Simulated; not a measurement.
# NaGeCl3 (built on the sites of a database entry of CsGeBr3): phonon inputs changed, part 2 of 2

Wanted: the effect of changed and faulty phonon settings on NaGeCl3 (built on the sites of a database entry of CsGeBr3).

DFT PBEsol, scalar-relativistic, plane waves, PAW.

So far, highest frequency on the path or at a solved wavevector (cm⁻¹): step 3 (response at finite wavevector) 270.

The structure was built from a prototype and need not be the compound's stable phase.

## (4) Test: the unrelaxed cell

The change under test: the unrelaxed cell. Away from rest the second derivatives are not those of a minimum. Against the base run the input also has its own field response in place of the typed tensors and a cap on SCF iterations.

Contents of input.yaml:

```yaml
crystal:
  lattice:
    - [4.45199, 0.0, 0.0]
    - [0.0, 4.45199, 0.0]
    - [0.0, 0.0, 4.45199]
  atoms:
    - { symbol: Na, position: [0.0, 0.0, 0.0] }
    - { symbol: Ge, position: [0.5, 0.5, 0.5] }
    - { symbol: Cl, position: [0.5, 0.5, 0.0] }
    - { symbol: Cl, position: [0.5, 0.0, 0.5] }
    - { symbol: Cl, position: [0.0, 0.5, 0.5] }
kpoints:
  mp_grid: { grid: [6, 6, 6] }
hamiltonian:
  xc: pbesol
scf:
  occupations: { method: fixed }
  max_iter: 70
output:
  eigenvalues: true
phonons:
  method: dfpt
  dielectric: true
  rigid_motions: translations
  qmesh: [2, 2, 2]
  temperatures: { t_max: 1000, t_step: 50 }
  qpath:
    path:
      - [[0.0, 0.0, 0.0], [0.0, 0.5, 0.0], [0.5, 0.5, 0.0], [0.0, 0.0, 0.0], [0.5, 0.5, 0.5], [0.0, 0.5, 0.0]]
      - [[0.5, 0.5, 0.5], [0.5, 0.5, 0.0]]
    npoints: 10
```

Run with:

```console
$ dft run input.yaml --threads 8 --pin off --max-ram 14336MiB --backend cpu --events-out ev --progress --plain --runs-dir out
```

Numbers of over 12 decimals in the logs are rounded to 6 here.

Output:

```text
Engine: dft, aarch64-unknown-linux-gnu
Pseudopotentials: kind: paw
Pseudopotential: Na, paw, valence charge 9, recommended cutoff 420 eV (normal), Na.paw
Pseudopotential: Ge, paw, valence charge 14, recommended cutoff 420 eV (normal), Ge.paw
Pseudopotential: Cl, paw, valence charge 7, recommended cutoff 420 eV (normal), Cl.paw
Functional definition: PBEsol
  exchange = pbesol_x
  correlation = pbesol_c
Crystal: 5 atoms, lattice volume = 88.239 Å³
Basis set: ecut = 420 eV, 1743 PW (Γ), exchange–correlation on 60×60×60 points (8 copies of the dense FFT grid, shifted against one another)
Bands: 27, of which v1, the nominal top of the filled ones, is band 22 counted from 1 (21 counted from 0)
Symmetry: 48 space group operations
k-points: 80 of 216 (irreducible under 2 space group operations, time reversal used)
Non-local potential: Na, projectors of the file, l = 0: 3, l = 1: 2, l = 2: 1
Non-local potential: Ge, projectors of the file, l = 0: 2, l = 1: 2, l = 2: 3, l = 3: 1
Non-local potential: Cl, projectors of the file, l = 0: 2, l = 1: 2, l = 2: 2
PAW form: soft (Blöchl's): semilocal exchange-correlation on the pseudo side does not see the compensation charge
PAW frozen core: Na, regenerated for the run's functional, and the local potential with it (the file was generated under x = pbe(κ = 0.804, μ = 0.219515), c = pbe(β = 0.066725))
PAW frozen core: Ge, regenerated for the run's functional, and the local potential with it (the file was generated under x = pbe(κ = 0.804, μ = 0.219515), c = pbe(β = 0.066725))
PAW frozen core: Cl, regenerated for the run's functional, and the local potential with it (the file was generated under x = pbe(κ = 0.804, μ = 0.219515), c = pbe(β = 0.066725))
PAW one-centre angular grid: Na, 110 points (default); XC on 64 Gauss nodes
PAW one-centre angular grid: Ge, 590 points (default); XC on 64 Gauss nodes
PAW one-centre angular grid: Cl, 110 points (default); XC on 64 Gauss nodes
Initial density: superposition of atomic densities (neutral atoms: chi_scale 0, normalization atom), corrected by the library's trained network
Initial wavefunctions: pseudopotential atomic-orbital guess
Functional: x = pbesol(κ = 0.804, μ = 0.123457), c = pbesol(β = 0.046)
SCF iter   1: F=—  HF=-8914.153439 eV  |F-HF|=—  |Δ(HF+E_count)|=         —  Δρ=5.18e-3  dr2=2.91e-2  ethr=1.77e-3  ⟨swp⟩=5.0  Hψ=9126  notcnv=0  defer=199
preconditioner: auto → Resta (q_TF=auto, 2.430 Å⁻¹)  ε∞=3.7  [insulator: Δε(μ)=0.047 eV  Ē_g=11.829 eV  n_scr=18 (ndim 8)  ℏωp=19.4 eV  f_vac=0.018  ε∞_Penn≈3.7]
SCF iter   2: F=—  HF=-8914.144272 eV  |F-HF|=—  |Δ(HF+E_count)|=   9.17e-3  Δρ=2.24e-3  dr2=5.41e-3  ethr=6.62e-5  ⟨swp⟩=2.1  Hψ=3680  notcnv=0  defer=231
[...]
SCF iter   6: F=—  HF=-8914.142675 eV  |F-HF|=—  |Δ(HF+E_count)|=   3.54e-7  Δρ=1.68e-5  dr2=4.17e-7  ethr=9.17e-9  ⟨swp⟩=2.0  Hψ=3796  notcnv=0  defer=80
SCF iter   7: F=—  HF=-8914.142675 eV  |F-HF|=—  |Δ(HF+E_count)|=   1.41e-7  Δρ=4.08e-6  dr2=1.30e-8  ethr=9.47e-10  ⟨swp⟩=2.2  Hψ=3282  notcnv=0  defer=80
SCF iter   8: F=—  HF=-8914.142675 eV  |F-HF|=—  |Δ(HF+E_count)|=   5.01e-9  Δρ=8.98e-7  dr2=3.29e-10  ethr=2.95e-11  ⟨swp⟩=2.1  Hψ=3745  notcnv=0  defer=80
SCF iter   9: F=-8914.142675 eV  HF=-8914.142675 eV  |F-HF|=5.46e-12  |Δ(HF+E_count)|=  2.53e-10  Δρ=1.16e-7  dr2=1.41e-11  ethr=1.00e-12  ⟨swp⟩=11.6  Hψ=12866  notcnv=0
WARN: a fill by count may have filled part of one level: at k-index 61 the highest filled band, 10.459162 eV, and the lowest empty band, 10.459162 eV, stand 1.776e-15 eV apart, within the solve's uncertainty, 1.000e-5 eV. If they are one level, whatever splits it, however little, can move the result. A smearing (`scf.occupations.method` with a `width`) well over the split that the run's distortions make, where the de [...]
SCF 1 converged in 9 iterations: F = -8914.142675 eV  dr2 = 1.41e-11
[...]
NSCF: frozen V_eff on 80 k-points
Step failed. What follows is not a result of the run: it is the report of the last solve that finished, which converged after 9 SCF iterations.
Free energy (F): -8914.142675 eV
Harris-Foulkes:  -8914.142675 eV  (|F-HF|=5.46e-12)
Internal energy: -8914.142675 eV  (E = F + TS)
E sigma→0 (E₀):  -8914.142675 eV
Fermi energy:    10.718022 eV
--- Per-component energies (eV) ---
  E_band       = -334.297294
  E_kinetic    = 736.947298
  E_local      = -4500.149095  (includes V_loc(G=0)·N_el)
  E_nonlocal   = 622.690158
  E_hartree    = 1816.331628
  E_xc         = -441.046729
  E_vxc        = -491.154760  (∫ρ·V_xc dr)
  E_paw        = -4153.483067  (= ΣΔE_a)
  E_vpaw       = -335.294698  (= ΣTr[D̂ρ^β])
  E_aug_tail   = 0.000505  (compensation charges beyond the density's cutoff)
  E_ewald      = -2996.641299
  E_core_change = 1.207926  (= ΣΔE_core)
  E_smearing   = -0.000000  (= −TS)
  E_closure    = 0.000000  (closes the sum)
  Σ components = -8914.142675   (vs F -8914.142675, Δ=0.00e0)
--- Band table (eV; the first three rows and the last of 80) ---
  k-point 0: bands = [... 18 lower, 4.4141, 4.6922, 4.6922, 4.6922, 10.2625, 13.0637, 13.0637, 13.0637, ... 1 higher]
  k-point 1: bands = [... 18 lower, 4.2915, 4.6197, 4.6197, 5.1439, 10.7594, 13.1900, 13.4807, 13.5116, ... 1 higher]
  k-point 2: bands = [... 18 lower, 4.0634, 4.5956, 4.5956, 6.7614, 11.7550, 12.8442, 13.4980, 14.5029, ... 1 higher]
  k-point 79: bands = [... 18 lower, 5.7644, 5.7644, 5.7644, 10.1921, 10.1921, 10.1921, 10.3219, 13.5625, ... 1 higher]
End of that report.
Error: ε∞ and Z* need a gap, but bands filled by count overlap by 0.525890 eV on the k mesh, or with points off the mesh included. The figure reads 0.000000 also where such a point narrows the gap to 0.001 eV or less. If this mesh's own density or exchange is what closes the gap, use a denser `kpoints.mp_grid`. A phonon run with neither `phonons.dielectric: true` nor `phonons.dynamical_quadrupoles: true` can take another functional's tensors in `phonons.non_analytic_term`, where the input allows that key. Under `scf.occupations.method: fixed` the tensors of the counted bands are given, unless the bands meet at a point or the displacements are in a larger cell than the response's
```

Run time: 40 s. Hardware: 8 threads of Arm Neoverse N1, shared host; peak memory 0.54 GiB.

The run ended with an error after its SCF cycle had converged; no result of it is taken.

The fault put into the input: phonons at the unrelaxed input cell.

## (5) Test: a typed displacement of 0.03 Å

The change under test: a typed displacement of 0.03 Å. A short step drowns in force noise and a long one picks up anharmonic terms. Against the base run the input also has finite displacements, to which this key belongs, in place of linear response, in the unit cell and no typed dielectric and Born tensors.

Contents of input.yaml:

```yaml
crystal:
  lattice:
    - [5.1317724219, 0.0, 0.0]
    - [0.0, 5.1317724219, 0.0]
    - [0.0, 0.0, 5.1317724219]
  atoms:
    - { symbol: Na, position: [0.0, 0.0, 0.0] }
    - { symbol: Ge, position: [0.5, 0.5, 0.5] }
    - { symbol: Cl, position: [0.5, 0.5, 0.0] }
    - { symbol: Cl, position: [0.5, 0.0, 0.5] }
    - { symbol: Cl, position: [0.0, 0.5, 0.5] }
kpoints:
  mp_grid: { grid: [6, 6, 6] }
hamiltonian:
  xc: pbesol
scf:
  occupations: { method: fixed }
output:
  eigenvalues: true
phonons:
  method: fd
  supercell: [1, 1, 1]
  amplitude: 0.03
```

Output:

```text
[...]
Crystal: 5 atoms, lattice volume = 135.146 Å³
Basis set: ecut = 420 eV, 2601 PW (Γ), exchange–correlation on 72×72×72 points (8 copies of the dense FFT grid, shifted against one another)
Bands: 27, of which v1, the nominal top of the filled ones, is band 22 counted from 1 (21 counted from 0)
Symmetry: 48 space group operations
k-points: 20 of 216
[...]
SCF iter   1: F=—  HF=-8917.146453 eV  |F-HF|=—  |Δ(HF+E_count)|=         —  Δρ=2.62e-3  dr2=1.07e-2  ethr=1.77e-3  ⟨swp⟩=4.7  Hψ=2017  notcnv=0  defer=43
[...]
SCF iter   9: F=-8917.139934 eV  HF=-8917.139934 eV  |F-HF|=2.60e-10  |Δ(HF+E_count)|=   2.25e-9  Δρ=3.63e-7  dr2=1.43e-10  ethr=2.27e-12  ⟨swp⟩=9.2  Hψ=3121  notcnv=0
SCF 1 converged in 9 iterations: F = -8917.139934 eV  dr2 = 1.43e-10
[...]
Symmetry: 6 space group operations
k-points: 32 of 216 (time reversal used)
[...]
iter 1 solved again at ethr=5.87e-6 eV; its pass at ethr=3.10e-3 eV (dr2=2.58e-3 eV) is discarded
[...]
SCF iter   8: F=-8917.140157 eV  HF=-8917.140157 eV  |F-HF|=3.46e-11  |Δ(HF+E_count)|=  7.79e-10  Δρ=1.58e-7  dr2=3.15e-11  ethr=1.00e-12  ⟨swp⟩=4.3  Hψ=3130  notcnv=0
SCF 2 converged in 8 iterations: F = -8917.140157 eV  dr2 = 3.15e-11
[...]
SCF iter   8: F=-8917.139722 eV  HF=-8917.139722 eV  |F-HF|=9.09e-12  |Δ(HF+E_count)|=  2.78e-10  Δρ=8.67e-8  dr2=1.30e-11  ethr=1.00e-12  ⟨swp⟩=4.0  Hψ=3060  notcnv=0
SCF 3 converged in 8 iterations: F = -8917.139722 eV  dr2 = 1.30e-11
Symmetry: 2 space group operations
k-points: 68 of 216 (time reversal used)
[...]
SCF iter   8: F=-8917.139874 eV  HF=-8917.139874 eV  |F-HF|=6.18e-11  |Δ(HF+E_count)|=  4.47e-10  Δρ=1.78e-7  dr2=5.48e-11  ethr=1.00e-12  ⟨swp⟩=4.0  Hψ=6531  notcnv=0
SCF 4 converged in 8 iterations: F = -8917.139874 eV  dr2 = 5.48e-11
the harmonic batch is solved at displacements of 0.015 Å and a dr2 threshold of 1.0e-9 eV too, to whose constants those of the typed 0.03 Å and 1.0e-9 eV are held (scf.occupations.method, Limitations)
SCF iter   1: F=—  HF=-8917.146453 eV  |F-HF|=—  |Δ(HF+E_count)|=         —  Δρ=2.62e-3  dr2=1.07e-2  ethr=1.77e-3  ⟨swp⟩=4.7  Hψ=2017  notcnv=0  defer=43
[...]
SCF iter   9: F=-8917.139934 eV  HF=-8917.139934 eV  |F-HF|=2.60e-10  |Δ(HF+E_count)|=   2.25e-9  Δρ=3.63e-7  dr2=1.43e-10  ethr=2.27e-12  ⟨swp⟩=9.2  Hψ=3121  notcnv=0
SCF 5 converged in 9 iterations: F = -8917.139934 eV  dr2 = 1.43e-10
[...]
SCF iter   8: F=-8917.139989 eV  HF=-8917.139989 eV  |F-HF|=3.27e-11  |Δ(HF+E_count)|=   1.79e-9  Δρ=1.25e-7  dr2=3.02e-11  ethr=1.00e-12  ⟨swp⟩=5.0  Hψ=3141  notcnv=0
SCF 6 converged in 8 iterations: F = -8917.139989 eV  dr2 = 3.02e-11
[...]
SCF iter   7: F=-8917.139882 eV  HF=-8917.139882 eV  |F-HF|=4.91e-11  |Δ(HF+E_count)|=  3.66e-10  Δρ=1.73e-7  dr2=5.91e-11  ethr=1.00e-12  ⟨swp⟩=3.0  Hψ=3684  notcnv=0
SCF 7 converged in 7 iterations: F = -8917.139882 eV  dr2 = 5.91e-11
[...]
SCF 8 converged in 8 iterations: F = -8917.139919 eV  dr2 = 8.24e-12
WARN: the harmonic batch is taken at displacements of 0.015 Å and a dr2 threshold of 1.0e-9 eV from here on, in place of the typed 0.03 Å and 1.0e-9 eV, a step that its levels, its solves or its constants may not bear out (scf.occupations.method, Limitations); of what is allowed (1 % of a squared frequency or a pattern's product, and what the solves leave) the two part by 5.88
[...]
SCF iter   1: F=—  HF=-8917.146453 eV  |F-HF|=—  |Δ(HF+E_count)|=         —  Δρ=2.62e-3  dr2=1.07e-2  ethr=1.77e-3  ⟨swp⟩=4.7  Hψ=2017  notcnv=0  defer=43
[...]
SCF iter   9: F=-8917.139934 eV  HF=-8917.139934 eV  |F-HF|=2.60e-10  |Δ(HF+E_count)|=   2.25e-9  Δρ=3.63e-7  dr2=1.43e-10  ethr=1.28e-12  ⟨swp⟩=9.2  Hψ=3139  notcnv=0
SCF 9 converged in 9 iterations: F = -8917.139934 eV  dr2 = 1.43e-10
[...]
SCF iter   8: F=-8917.139948 eV  HF=-8917.139948 eV  |F-HF|=3.64e-12  |Δ(HF+E_count)|=  3.27e-10  Δρ=4.99e-8  dr2=4.15e-12  ethr=1.00e-12  ⟨swp⟩=4.0  Hψ=2783  notcnv=0
SCF 10 converged in 8 iterations: F = -8917.139948 eV  dr2 = 4.15e-12
[...]
SCF iter   7: F=-8917.139921 eV  HF=-8917.139921 eV  |F-HF|=3.64e-12  |Δ(HF+E_count)|=  1.31e-10  Δρ=8.69e-8  dr2=1.29e-11  ethr=1.00e-12  ⟨swp⟩=4.0  Hψ=2944  notcnv=0
SCF 11 converged in 7 iterations: F = -8917.139921 eV  dr2 = 1.29e-11
[...]
SCF iter   7: F=-8917.139930 eV  HF=-8917.139930 eV  |F-HF|=4.55e-11  |Δ(HF+E_count)|=  7.79e-10  Δρ=1.89e-7  dr2=5.26e-11  ethr=1.00e-12  ⟨swp⟩=4.0  Hψ=6599  notcnv=0
SCF 12 converged in 7 iterations: F = -8917.139930 eV  dr2 = 5.26e-11
the harmonic batch is taken at displacements of 0.0075 Å and a dr2 threshold of 5.6e-10 eV from here on, in place of 0.015 Å and 1.0e-9 eV, a step that its levels, its solves or its constants may not bear out (scf.occupations.method, Limitations); of what is allowed (1 % of a squared frequency or a pattern's product, and what the solves leave) the two part by 1.22
[...]
SCF iter   1: F=—  HF=-8917.146453 eV  |F-HF|=—  |Δ(HF+E_count)|=         —  Δρ=2.62e-3  dr2=1.07e-2  ethr=1.77e-3  ⟨swp⟩=4.7  Hψ=2017  notcnv=0  defer=43
[...]
SCF iter  10: F=-8917.139934 eV  HF=-8917.139934 eV  |F-HF|=5.46e-12  |Δ(HF+E_count)|=  2.87e-10  Δρ=5.97e-8  dr2=5.04e-12  ethr=1.00e-12  ⟨swp⟩=10.2  Hψ=2454  notcnv=0
SCF 13 converged in 10 iterations: F = -8917.139934 eV  dr2 = 5.04e-12
[...]
SCF iter   7: F=-8917.139937 eV  HF=-8917.139937 eV  |F-HF|=1.42e-10  |Δ(HF+E_count)|=   1.58e-9  Δρ=1.62e-7  dr2=4.62e-11  ethr=1.00e-12  ⟨swp⟩=4.2  Hψ=3079  notcnv=0
SCF 14 converged in 7 iterations: F = -8917.139937 eV  dr2 = 4.62e-11
[...]
SCF iter   6: F=-8917.139930 eV  HF=-8917.139930 eV  |F-HF|=7.09e-11  |Δ(HF+E_count)|=  2.31e-10  Δρ=2.80e-7  dr2=7.25e-11  ethr=1.00e-12  ⟨swp⟩=4.2  Hψ=2988  notcnv=0
SCF 15 converged in 6 iterations: F = -8917.139930 eV  dr2 = 7.25e-11
[...]
SCF iter   7: F=-8917.139933 eV  HF=-8917.139933 eV  |F-HF|=2.00e-11  |Δ(HF+E_count)|=  2.36e-10  Δρ=1.01e-7  dr2=1.87e-11  ethr=1.00e-12  ⟨swp⟩=4.0  Hψ=6528  notcnv=0
SCF 16 converged in 7 iterations: F = -8917.139933 eV  dr2 = 1.87e-11
[...]
SCF converged after 10 iterations
Free energy (F): -8917.139934 eV
[...]
Internal energy: -8917.139934 eV  (E = F + TS)
E sigma→0 (E₀):  -8917.139934 eV
Fermi energy:    4.558394 eV
[...]
--- Band table (eV; the first three rows and the last of 20) ---
  k-point 0: bands = [... 18 lower, 0.7072, 0.7881, 0.7881, 0.7881, 5.4204, 9.4726, 9.4726, 9.4818, ... 1 higher]
  k-point 1: bands = [... 18 lower, 0.6640, 0.7651, 0.7651, 0.8284, 5.7173, 9.0287, 9.2767, 9.4144, ... 1 higher]
  k-point 2: bands = [... 18 lower, 0.5804, 0.7638, 0.7638, 1.3674, 6.4483, 7.1180, 8.5864, 9.4073, ... 1 higher]
  k-point 19: bands = [... 18 lower, 1.3598, 1.3598, 1.3598, 4.5584, 4.9194, 4.9194, 4.9194, 6.3895, ... 1 higher]
--- Phonons: 3 displaced members + reference (amplitude 0.00375 Å, Σ member SCF iterations 20) ---
  symmetry images taken by strict's conditions (phonons.symmetry_images: auto; settled by no image being taken that strict refuses)
  ASR residual: 7.490e-4 → 0.000e0 eV/Å²; symmetrization residual: 9.654e-4 eV/Å²
  largest component of a force at the reference: 1.4e-29 eV/Å
  ASR residual per site (eV/Å²): 3.40e-4 2.28e-4 7.49e-4 7.49e-4 7.49e-4
[...]
```

The job ended after 59 s (8 threads; peak memory 0.61 GiB; 5.4 min of CPU time).

This step gave:

| Property | Result |
| --- | --- |
| sum-rule residual before enforcement | 7.49e-4 eV/Å² |
| highest optical mode at the zone centre (no LO-TO term) | 91.49 cm⁻¹ |
| lowest optical zone-centre mode | -90.7 cm⁻¹ |

Without the LO-TO term. Patterns of degenerate modes are one choice out of their space. The modes at Γ (shares of kinetic energy by element, %) (negative means imaginary):

```
mode  frequency (cm⁻¹)  symmetry  Na %  Ge %  Cl %
   1             -90.7       T1u    80     0    20
   2             -90.7       T1u    80     0    20
   3             -90.7       T1u    80     0    20
   4             -45.9       T1u     0    35    65
   5             -45.9       T1u     0    35    65
   6             -45.9       T1u     0    35    65
   7               0.0  acoustic    11    36    53
   8               0.0  acoustic    11    36    53
   9               0.0  acoustic    11    36    53
  10              26.8       T2u     0     0   100
  11              26.8       T2u     0     0   100
  12              26.8       T2u     0     0   100
  13              91.5       T1u     8    29    62
  14              91.5       T1u     8    29    62
  15              91.5       T1u     8    29    62
```

With finite displacements and a typed displacement of 0.03 Å in place of linear response, the modes at Γ move by up to 0.1 cm⁻¹. The program judged the typed step too long and went on with 0.00375 Å, as its log says.

## (6) Summary of results

| Property | Result |
| --- | --- |
| highest optical mode at the zone centre (no LO-TO term), base | 91.5 cm⁻¹ |
| lowest optical zone-centre mode, base | -90.6 cm⁻¹ |
| highest optical mode at the zone centre (no LO-TO term), a typed displacement of 0.03 Å | 91.5 cm⁻¹ |
| lowest optical zone-centre mode, a typed displacement of 0.03 Å | -90.7 cm⁻¹ |

What this shows: With the unrelaxed cell the run ended with an error: phonons at the unrelaxed input cell. With finite displacements and a typed displacement of 0.03 Å in place of linear response, the modes at Γ move by up to 0.1 cm⁻¹. The program judged the typed step too long and went on with 0.00375 Å, as its log says. The base run itself has imaginary modes: it ran to its end, but the structure is not a minimum. With the field response the log warns that the k mesh is coarse for the force constants too, so the frequencies may not be converged. The starting cell was built on a prototype and not taken from a measurement, so the phase need not exist. These are harmonic frequencies at zero temperature: anharmonic shifts, linewidths and thermal expansion are left out.

[Logs are printed without paths, hosts, clocks, repeated set-up lines and the standing remarks that a program may print on its own settings, such as how far it seeks lower states.]

[Hosts, paths, dates, database ids (printed as entryN), source tags and the programs' standing remarks are cut or masked in the printed files.]
